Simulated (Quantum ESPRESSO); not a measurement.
# puckered SnS, 1 layer: a series in strain along the first axis, part 5 of 6

Aim: how the results for puckered SnS, 1 layer change with strain along the first axis.

Quantum ESPRESSO 7.5; plane-wave DFT, PBE, GBRV ultrasoft pseudopotentials.

So far. Step 6 (Band structure, -4 %): Along this path the valence top lies near X and the conduction bottom at Γ. Step 7 (Relaxation with pw.x, -3 %): The relaxation lowers the energy by 4 meV an atom.

## (9) Relaxation with pw.x, 3 %

File m7.relax.in:

```
&control
  prefix = 'm7.relax'
  outdir = './out'
  pseudo_dir = './pseudo'
  nstep = 40
  forc_conv_thr = 0.0003
  calculation = 'relax'
  tstress = .true.
/
&system
  ibrav = 0
  nat = 4
  ntyp = 2
  ecutwfc = 50
  ecutrho = 250
  occupations = 'smearing'
  smearing = 'fd'
  degauss = 0.002
/
&electrons
  conv_thr = 1e-09
  mixing_beta = 0.4
  electron_maxstep = 120
  mixing_mode = 'plain'
/
&ions
/
ATOMIC_SPECIES
  Sn  118.7100  sn_pbe_v1.4.uspp.F.UPF
  S   32.0600  s_pbe_v1.4.uspp.F.UPF
CELL_PARAMETERS angstrom
  4.33255663907000 0.00000000000000 0.00000000000000
  0.00000000000000 4.04674620600000 0.00000000000000
  0.00000000000000 0.00000000000000 17.63760000000000
ATOMIC_POSITIONS crystal
  Sn  0.032223951400 0.000000000000 0.417620261500
  S   0.467776048600 0.500000000000 0.436210213000
  S   0.967776048600 0.000000000000 0.563789787000
  Sn  0.532223951400 0.500000000000 0.582379738500
K_POINTS automatic
  8 8 1 0 0 0
```

The run is started by

```sh
OMP_NUM_THREADS=1 mpirun -n 4 pw.x -nk 4 -in m7.relax.in > m7.relax.out
```

The program printed:

```text
[banner, memory and clock lines left out]
Program PWSCF v.7.5 starts
[...]
Message from routine setup:
[...]
number of electrons       =        40.00
     number of Kohn-Sham states=           24
     kinetic-energy cutoff     =      50.0000  Ry
     charge density cutoff     =     250.0000  Ry
[...]
number of k points=    25  Fermi-Dirac smearing, width (Ry)=  0.0020
[...]
Dense  grid:   139353 G-vectors     FFT dimensions: (  48,  40, 180)
[...]
negative rho (up, down):  2.747E-04 0.000E+00
     Starting wfcs are   26 randomized atomic wfcs
[...]
negative rho (up, down):  9.865E-05 0.000E+00
[...]
estimated scf accuracy    <       1.32597037 Ry
[...]
negative rho (up, down):  1.855E-04 0.000E+00
[...]
estimated scf accuracy    <       0.10816856 Ry
[...]
negative rho (up, down):  2.695E-04 0.000E+00
[...]
estimated scf accuracy    <       0.01116762 Ry
[...]
negative rho (up, down):  3.616E-04 0.000E+00
[...]
estimated scf accuracy    <       0.00156559 Ry
[...]
negative rho (up, down):  3.692E-04 0.000E+00
[...]
estimated scf accuracy    <       0.00010206 Ry
[...]
negative rho (up, down):  3.769E-04 0.000E+00
[...]
estimated scf accuracy    <       0.00002442 Ry
[...]
negative rho (up, down):  3.885E-04 0.000E+00
[...]
estimated scf accuracy    <       0.00001122 Ry
[...]
negative rho (up, down):  3.903E-04 0.000E+00
[...]
estimated scf accuracy    <       0.00000145 Ry
[...]
negative rho (up, down):  3.919E-04 0.000E+00
[...]
estimated scf accuracy    <       0.00000039 Ry
[...]
negative rho (up, down):  3.926E-04 0.000E+00
[...]
estimated scf accuracy    <       0.00000003 Ry
[...]
negative rho (up, down):  3.931E-04 0.000E+00
[...]
estimated scf accuracy    <       0.00000002 Ry
[...]
negative rho (up, down):  3.934E-04 0.000E+00
[...]
estimated scf accuracy    <          3.8E-09 Ry
[...]
negative rho (up, down):  3.939E-04 0.000E+00
[...]
the Fermi energy is    -0.0899 ev
!    total energy              =    -366.80468972 Ry
     estimated scf accuracy    <          5.0E-10 Ry
     smearing contrib. (-TS)   =      -0.00000000 Ry
     internal energy E=F+TS    =    -366.80468972 Ry
[...]
one-electron contribution =   -1046.83740815 Ry
     hartree contribution      =     535.90893841 Ry
     xc contribution           =    -102.73592222 Ry
     ewald contribution        =     246.85970224 Ry
     convergence has been achieved in  13 iterations
     negative rho (up, down):  3.939E-04 0.000E+00
[...]
Total force =     0.012336     Total SCF correction =     0.000105
[...]
negative rho (up, down):  3.939E-04 0.000E+00
[...]
negative rho (up, down):  3.950E-04 0.000E+00
[...]
negative rho (up, down):  3.952E-04 0.000E+00
[...]
estimated scf accuracy    <       0.00000765 Ry
[...]
negative rho (up, down):  3.952E-04 0.000E+00
[...]
estimated scf accuracy    <       0.00000105 Ry
[...]
negative rho (up, down):  3.953E-04 0.000E+00
[...]
estimated scf accuracy    <       0.00000024 Ry
[...]
negative rho (up, down):  3.953E-04 0.000E+00
[...]
estimated scf accuracy    <       0.00000003 Ry
[...]
negative rho (up, down):  3.952E-04 0.000E+00
[...]
estimated scf accuracy    <          7.4E-09 Ry
[...]
negative rho (up, down):  3.952E-04 0.000E+00
[...]
the Fermi energy is    -0.0906 ev
!    total energy              =    -366.80483572 Ry
     estimated scf accuracy    <          3.4E-10 Ry
     smearing contrib. (-TS)   =      -0.00000000 Ry
     internal energy E=F+TS    =    -366.80483572 Ry
[...]
one-electron contribution =   -1047.72397791 Ry
     hartree contribution      =     536.34852148 Ry
     xc contribution           =    -102.73910465 Ry
     ewald contribution        =     247.30972536 Ry
     convergence has been achieved in   6 iterations
     negative rho (up, down):  3.952E-04 0.000E+00
[...]
Total force =     0.011282     Total SCF correction =     0.000056
[...]
negative rho (up, down):  3.952E-04 0.000E+00
[...]
WARNING: bfgs curvature condition failed, Theta= 0.877
[...]
negative rho (up, down):  3.964E-04 0.000E+00
[...]
negative rho (up, down):  3.966E-04 0.000E+00
[...]
estimated scf accuracy    <       0.00000886 Ry
[...]
negative rho (up, down):  3.966E-04 0.000E+00
[...]
estimated scf accuracy    <       0.00000128 Ry
[...]
negative rho (up, down):  3.967E-04 0.000E+00
[...]
estimated scf accuracy    <       0.00000028 Ry
[...]
negative rho (up, down):  3.967E-04 0.000E+00
[...]
estimated scf accuracy    <       0.00000004 Ry
[...]
negative rho (up, down):  3.966E-04 0.000E+00
[...]
estimated scf accuracy    <          8.5E-09 Ry
[...]
negative rho (up, down):  3.966E-04 0.000E+00
[...]
estimated scf accuracy    <          4.6E-10 Ry
[...]
negative rho (up, down):  3.966E-04 0.000E+00
[...]
estimated scf accuracy    <          8.3E-11 Ry
[...]
negative rho (up, down):  3.966E-04 0.000E+00
[...]
estimated scf accuracy    <          4.4E-11 Ry
[...]
negative rho (up, down):  3.966E-04 0.000E+00
[...]
estimated scf accuracy    <          1.6E-11 Ry
[...]
negative rho (up, down):  3.966E-04 0.000E+00
[...]
the Fermi energy is    -0.0868 ev
!    total energy              =    -366.80498368 Ry
     estimated scf accuracy    <          1.2E-12 Ry
     smearing contrib. (-TS)   =      -0.00000000 Ry
     internal energy E=F+TS    =    -366.80498368 Ry
[...]
one-electron contribution =   -1048.64294707 Ry
     hartree contribution      =     536.80393237 Ry
     xc contribution           =    -102.74246289 Ry
     ewald contribution        =     247.77649390 Ry
     convergence has been achieved in  10 iterations
     negative rho (up, down):  3.966E-04 0.000E+00
[...]
Total force =     0.010208     Total SCF correction =     0.000004
[...]
negative rho (up, down):  3.966E-04 0.000E+00
[...]
negative rho (up, down):  3.982E-04 0.000E+00
[...]
negative rho (up, down):  3.985E-04 0.000E+00
[...]
estimated scf accuracy    <       0.00001912 Ry
[...]
negative rho (up, down):  3.986E-04 0.000E+00
[...]
estimated scf accuracy    <       0.00000294 Ry
[...]
negative rho (up, down):  3.988E-04 0.000E+00
[...]
estimated scf accuracy    <       0.00000059 Ry
[...]
negative rho (up, down):  3.987E-04 0.000E+00
[...]
estimated scf accuracy    <       0.00000009 Ry
[...]
estimated scf accuracy    <       0.00004117 Ry
[...]
negative rho (up, down):  4.013E-04 0.000E+00
[...]
estimated scf accuracy    <       0.00000678 Ry
[...]
negative rho (up, down):  4.016E-04 0.000E+00
[...]
estimated scf accuracy    <       0.00000118 Ry
[...]
negative rho (up, down):  4.016E-04 0.000E+00
[...]
estimated scf accuracy    <       0.00000022 Ry
[...]
negative rho (up, down):  4.016E-04 0.000E+00
[...]
estimated scf accuracy    <       0.00000004 Ry
[...]
negative rho (up, down):  4.016E-04 0.000E+00
[...]
estimated scf accuracy    <          3.0E-09 Ry
[...]
negative rho (up, down):  4.016E-04 0.000E+00
[...]
estimated scf accuracy    <          4.1E-10 Ry
[...]
negative rho (up, down):  4.016E-04 0.000E+00
[...]
estimated scf accuracy    <          1.6E-10 Ry
[...]
negative rho (up, down):  4.016E-04 0.000E+00
[...]
estimated scf accuracy    <          4.2E-11 Ry
[...]
negative rho (up, down):  4.016E-04 0.000E+00
[...]
the Fermi energy is    -0.0604 ev
!    total energy              =    -366.80541709 Ry
     estimated scf accuracy    <          1.8E-12 Ry
     smearing contrib. (-TS)   =      -0.00000000 Ry
     internal energy E=F+TS    =    -366.80541709 Ry
[...]
one-electron contribution =   -1051.66259239 Ry
     hartree contribution      =     538.29958861 Ry
     xc contribution           =    -102.75432234 Ry
     ewald contribution        =     249.31190905 Ry
     convergence has been achieved in  10 iterations
     negative rho (up, down):  4.016E-04 0.000E+00
[...]
Total force =     0.006499     Total SCF correction =     0.000006
[...]
negative rho (up, down):  4.016E-04 0.000E+00
[...]
negative rho (up, down):  4.031E-04 0.000E+00
[...]
negative rho (up, down):  4.041E-04 0.000E+00
[...]
estimated scf accuracy    <       0.00008438 Ry
[...]
negative rho (up, down):  4.049E-04 0.000E+00
[...]
estimated scf accuracy    <       0.00001663 Ry
[...]
negative rho (up, down):  4.055E-04 0.000E+00
[...]
estimated scf accuracy    <       0.00000221 Ry
[...]
negative rho (up, down):  4.055E-04 0.000E+00
[...]
estimated scf accuracy    <       0.00000035 Ry
[...]
negative rho (up, down):  4.056E-04 0.000E+00
[...]
estimated scf accuracy    <       0.00000005 Ry
[...]
negative rho (up, down):  4.057E-04 0.000E+00
[...]
estimated scf accuracy    <          4.9E-09 Ry
[...]
negative rho (up, down):  4.057E-04 0.000E+00
[...]
estimated scf accuracy    <          1.0E-09 Ry
[...]
negative rho (up, down):  4.057E-04 0.000E+00
[...]
estimated scf accuracy    <          4.3E-11 Ry
[...]
negative rho (up, down):  4.057E-04 0.000E+00
[...]
estimated scf accuracy    <          7.3E-11 Ry
[...]
negative rho (up, down):  4.058E-04 0.000E+00
[...]
the Fermi energy is    -0.0311 ev
!    total energy              =    -366.80562203 Ry
     estimated scf accuracy    <          1.0E-12 Ry
     smearing contrib. (-TS)   =      -0.00000000 Ry
     internal energy E=F+TS    =    -366.80562203 Ry
[...]
one-electron contribution =   -1053.98801663 Ry
     hartree contribution      =     539.45013967 Ry
     xc contribution           =    -102.76437749 Ry
     ewald contribution        =     250.49663242 Ry
     convergence has been achieved in  10 iterations
     negative rho (up, down):  4.058E-04 0.000E+00
[...]
Total force =     0.004318     Total SCF correction =     0.000004
[...]
negative rho (up, down):  4.058E-04 0.000E+00
[...]
negative rho (up, down):  4.071E-04 0.000E+00
[...]
negative rho (up, down):  4.074E-04 0.000E+00
[...]
estimated scf accuracy    <       0.00002158 Ry
[...]
negative rho (up, down):  4.076E-04 0.000E+00
[...]
estimated scf accuracy    <       0.00000438 Ry
[...]
negative rho (up, down):  4.076E-04 0.000E+00
[...]
estimated scf accuracy    <       0.00000030 Ry
[...]
negative rho (up, down):  4.076E-04 0.000E+00
[...]
estimated scf accuracy    <       0.00000010 Ry
[...]
negative rho (up, down):  4.076E-04 0.000E+00
[...]
estimated scf accuracy    <       0.00000002 Ry
[...]
negative rho (up, down):  4.076E-04 0.000E+00
[...]
estimated scf accuracy    <          7.9E-10 Ry
[...]
negative rho (up, down):  4.076E-04 0.000E+00
[...]
estimated scf accuracy    <          5.6E-10 Ry
[...]
negative rho (up, down):  4.076E-04 0.000E+00
[...]
estimated scf accuracy    <          7.6E-11 Ry
[...]
negative rho (up, down):  4.076E-04 0.000E+00
[...]
the Fermi energy is    -0.0120 ev
!    total energy              =    -366.80566074 Ry
     estimated scf accuracy    <          1.2E-11 Ry
     smearing contrib. (-TS)   =      -0.00000000 Ry
     internal energy E=F+TS    =    -366.80566074 Ry
[...]
one-electron contribution =   -1054.74571792 Ry
     hartree contribution      =     539.82402795 Ry
     xc contribution           =    -102.76852427 Ry
     ewald contribution        =     250.88455350 Ry
     convergence has been achieved in   9 iterations
     negative rho (up, down):  4.076E-04 0.000E+00
[...]
Total force =     0.003842     Total SCF correction =     0.000010
[...]
negative rho (up, down):  4.076E-04 0.000E+00
[...]
negative rho (up, down):  4.072E-04 0.000E+00
[...]
negative rho (up, down):  4.072E-04 0.000E+00
[...]
estimated scf accuracy    <       0.00000230 Ry
[...]
negative rho (up, down):  4.072E-04 0.000E+00
[...]
estimated scf accuracy    <       0.00000031 Ry
[...]
negative rho (up, down):  4.072E-04 0.000E+00
[...]
estimated scf accuracy    <       0.00000006 Ry
[...]
negative rho (up, down):  4.072E-04 0.000E+00
[...]
estimated scf accuracy    <          9.2E-09 Ry
[...]
negative rho (up, down):  4.072E-04 0.000E+00
[...]
estimated scf accuracy    <          1.5E-09 Ry
[...]
negative rho (up, down):  4.072E-04 0.000E+00
[...]
estimated scf accuracy    <          9.3E-11 Ry
[...]
negative rho (up, down):  4.072E-04 0.000E+00
[...]
estimated scf accuracy    <          2.9E-11 Ry
[...]
negative rho (up, down):  4.073E-04 0.000E+00
[...]
the Fermi energy is    -0.0054 ev
!    total energy              =    -366.80567545 Ry
     estimated scf accuracy    <          1.6E-12 Ry
     smearing contrib. (-TS)   =      -0.00000000 Ry
     internal energy E=F+TS    =    -366.80567545 Ry
[...]
one-electron contribution =   -1054.42236124 Ry
     hartree contribution      =     539.66305874 Ry
     xc contribution           =    -102.76805539 Ry
     ewald contribution        =     250.72168244 Ry
     convergence has been achieved in   8 iterations
     negative rho (up, down):  4.073E-04 0.000E+00
[...]
Total force =     0.003035     Total SCF correction =     0.000005
[...]
negative rho (up, down):  4.073E-04 0.000E+00
[...]
negative rho (up, down):  4.059E-04 0.000E+00
[...]
negative rho (up, down):  4.059E-04 0.000E+00
[...]
estimated scf accuracy    <       0.00000650 Ry
[...]
negative rho (up, down):  4.059E-04 0.000E+00
[...]
estimated scf accuracy    <       0.00000060 Ry
[...]
negative rho (up, down):  4.059E-04 0.000E+00
[...]
estimated scf accuracy    <       0.00000012 Ry
[...]
negative rho (up, down):  4.060E-04 0.000E+00
[...]
estimated scf accuracy    <       0.00000002 Ry
[...]
negative rho (up, down):  4.060E-04 0.000E+00
[...]
estimated scf accuracy    <          3.2E-09 Ry
[...]
negative rho (up, down):  4.061E-04 0.000E+00
[...]
estimated scf accuracy    <          8.2E-10 Ry
[...]
negative rho (up, down):  4.061E-04 0.000E+00
[...]
estimated scf accuracy    <          4.5E-11 Ry
[...]
negative rho (up, down):  4.061E-04 0.000E+00
[...]
estimated scf accuracy    <          1.6E-10 Ry
[...]
negative rho (up, down):  4.061E-04 0.000E+00
[...]
```

Elapsed: 9.4 min, on 4 MPI ranks of Arm Neoverse V1, shared host; peak memory 1 GiB.

Step by step:

```csv
step,energy less that of the first step (eV),largest force (eV/Å)
1,0.0000,0.1851
2,-0.0020,0.1659
3,-0.0040,0.1461
4,-0.0067,0.1175
5,-0.0099,0.0879
6,-0.0127,0.0621
7,-0.0132,0.0526
8,-0.0134,0.0436
9,-0.0136,0.0232
10,-0.0137,0.0031
```

The atoms that moved most (Å):

```csv
atom,dx,dy,dz,length
Sn4,0.038,0.000,-0.022,0.044
Sn1,0.038,0.000,0.022,0.044
S2,-0.038,0.000,-0.014,0.040
S3,-0.038,0.000,0.014,0.040
```

The relaxation lowers the energy by 3 meV an atom.

Numbers from this step:

| Item | Value |
| --- | --- |
| free energy | -4990.6458 eV |
| Fermi energy | 0.007 eV |

## (10) SCF with pw.x, 3 %

File m7.scf.in:

```
&control
  prefix = 'm7.scf'
  outdir = './out'
  pseudo_dir = './pseudo'
  calculation = 'scf'
  tprnfor = .true.
/
&system
  ibrav = 0
  nat = 4
  ntyp = 2
  ecutwfc = 40
  ecutrho = 200
  occupations = 'smearing'
  smearing = 'fd'
  degauss = 0.002
  nbnd = 24
/
&electrons
  conv_thr = 1e-09
  mixing_beta = 0.4
  electron_maxstep = 120
  mixing_mode = 'plain'
/
ATOMIC_SPECIES
  Sn  118.7100  sn_pbe_v1.4.uspp.F.UPF
  S   32.0600  s_pbe_v1.4.uspp.F.UPF
CELL_PARAMETERS angstrom
  4.33255663907000 0.00000000000000 0.00000000000000
  0.00000000000000 4.04674620600000 0.00000000000000
  0.00000000000000 0.00000000000000 17.63760000000000
ATOMIC_POSITIONS crystal
  Sn  0.040914780300 0.000000000000 0.418891335400
  S   0.459085219700 0.500000000000 0.435421587900
  S   0.959085219700 0.000000000000 0.564578412100
  Sn  0.540914780300 0.500000000000 0.581108664600
K_POINTS automatic
  8 8 1 0 0 0
```

The run is started by

```sh
OMP_NUM_THREADS=1 mpirun -n 4 pw.x -nk 4 -in m7.scf.in > m7.scf.out
```

The program printed:

```text
[banner, memory and clock lines left out]
Program PWSCF v.7.5 starts
[...]
Message from routine setup:
[...]
number of electrons       =        40.00
     number of Kohn-Sham states=           24
     kinetic-energy cutoff     =      40.0000  Ry
     charge density cutoff     =     200.0000  Ry
[...]
number of k points=    25  Fermi-Dirac smearing, width (Ry)=  0.0020
[...]
Dense  grid:    99669 G-vectors     FFT dimensions: (  40,  36, 160)
[...]
negative rho (up, down):  3.029E-04 0.000E+00
     Starting wfcs are   26 randomized atomic wfcs
[...]
negative rho (up, down):  4.995E-05 0.000E+00
[...]
estimated scf accuracy    <       1.29297525 Ry
[...]
negative rho (up, down):  1.165E-05 0.000E+00
[...]
estimated scf accuracy    <       0.11678227 Ry
[...]
negative rho (up, down):  1.129E-05 0.000E+00
[...]
estimated scf accuracy    <       0.00946122 Ry
[...]
negative rho (up, down):  7.245E-05 0.000E+00
[...]
estimated scf accuracy    <       0.00164902 Ry
[...]
negative rho (up, down):  4.391E-05 0.000E+00
[...]
estimated scf accuracy    <       0.00076686 Ry
[...]
negative rho (up, down):  4.876E-05 0.000E+00
[...]
estimated scf accuracy    <       0.00002250 Ry
[...]
negative rho (up, down):  5.074E-05 0.000E+00
[...]
estimated scf accuracy    <       0.00000954 Ry
[...]
negative rho (up, down):  5.282E-05 0.000E+00
[...]
estimated scf accuracy    <       0.00000057 Ry
[...]
negative rho (up, down):  5.428E-05 0.000E+00
[...]
estimated scf accuracy    <       0.00000012 Ry
[...]
negative rho (up, down):  5.525E-05 0.000E+00
[...]
estimated scf accuracy    <       0.00000007 Ry
[...]
negative rho (up, down):  5.585E-05 0.000E+00
[...]
estimated scf accuracy    <          4.0E-09 Ry
[...]
negative rho (up, down):  5.623E-05 0.000E+00
[...]
estimated scf accuracy    <          1.1E-09 Ry
[...]
negative rho (up, down):  5.680E-05 0.000E+00
[...]
the Fermi energy is     0.0088 ev
!    total energy              =    -366.79303219 Ry
     estimated scf accuracy    <          2.4E-11 Ry
     smearing contrib. (-TS)   =      -0.00000000 Ry
     internal energy E=F+TS    =    -366.79303219 Ry
[...]
one-electron contribution =   -1052.76631584 Ry
     hartree contribution      =     538.85107074 Ry
     xc contribution           =    -102.76624837 Ry
     ewald contribution        =     249.88846128 Ry
     convergence has been achieved in  13 iterations
     negative rho (up, down):  5.680E-05 0.000E+00
[...]
Total force =     0.000249     Total SCF correction =     0.000017
[...]
```

The job ended after 45 s (4 MPI ranks; peak memory 0.73 GiB; 3 min of CPU time).

Read from the output:

* free energy: -4990.4734 eV
* Fermi energy: 0.0088 eV
* valence top, on the run's zero: -0.6839 eV
* conduction bottom, on the run's zero: 0.8184 eV
* gap by band count: 1.502 eV

(Continued in part 6 of 6.)

[Logs are printed without paths, hosts, clocks, repeated set-up lines and the standing remarks that a program may print on its own settings, such as how far it seeks lower states.]

[Hosts, paths, dates, database ids (printed as entryN), source tags and the programs' standing remarks are cut or masked in the printed files.]

[Maps of the electrostatic potential energy from the unnamed code leave out the sawtooth potential of an applied field or a dipole correction, so their vacuum need not be flat; planar profiles and work functions include it.]
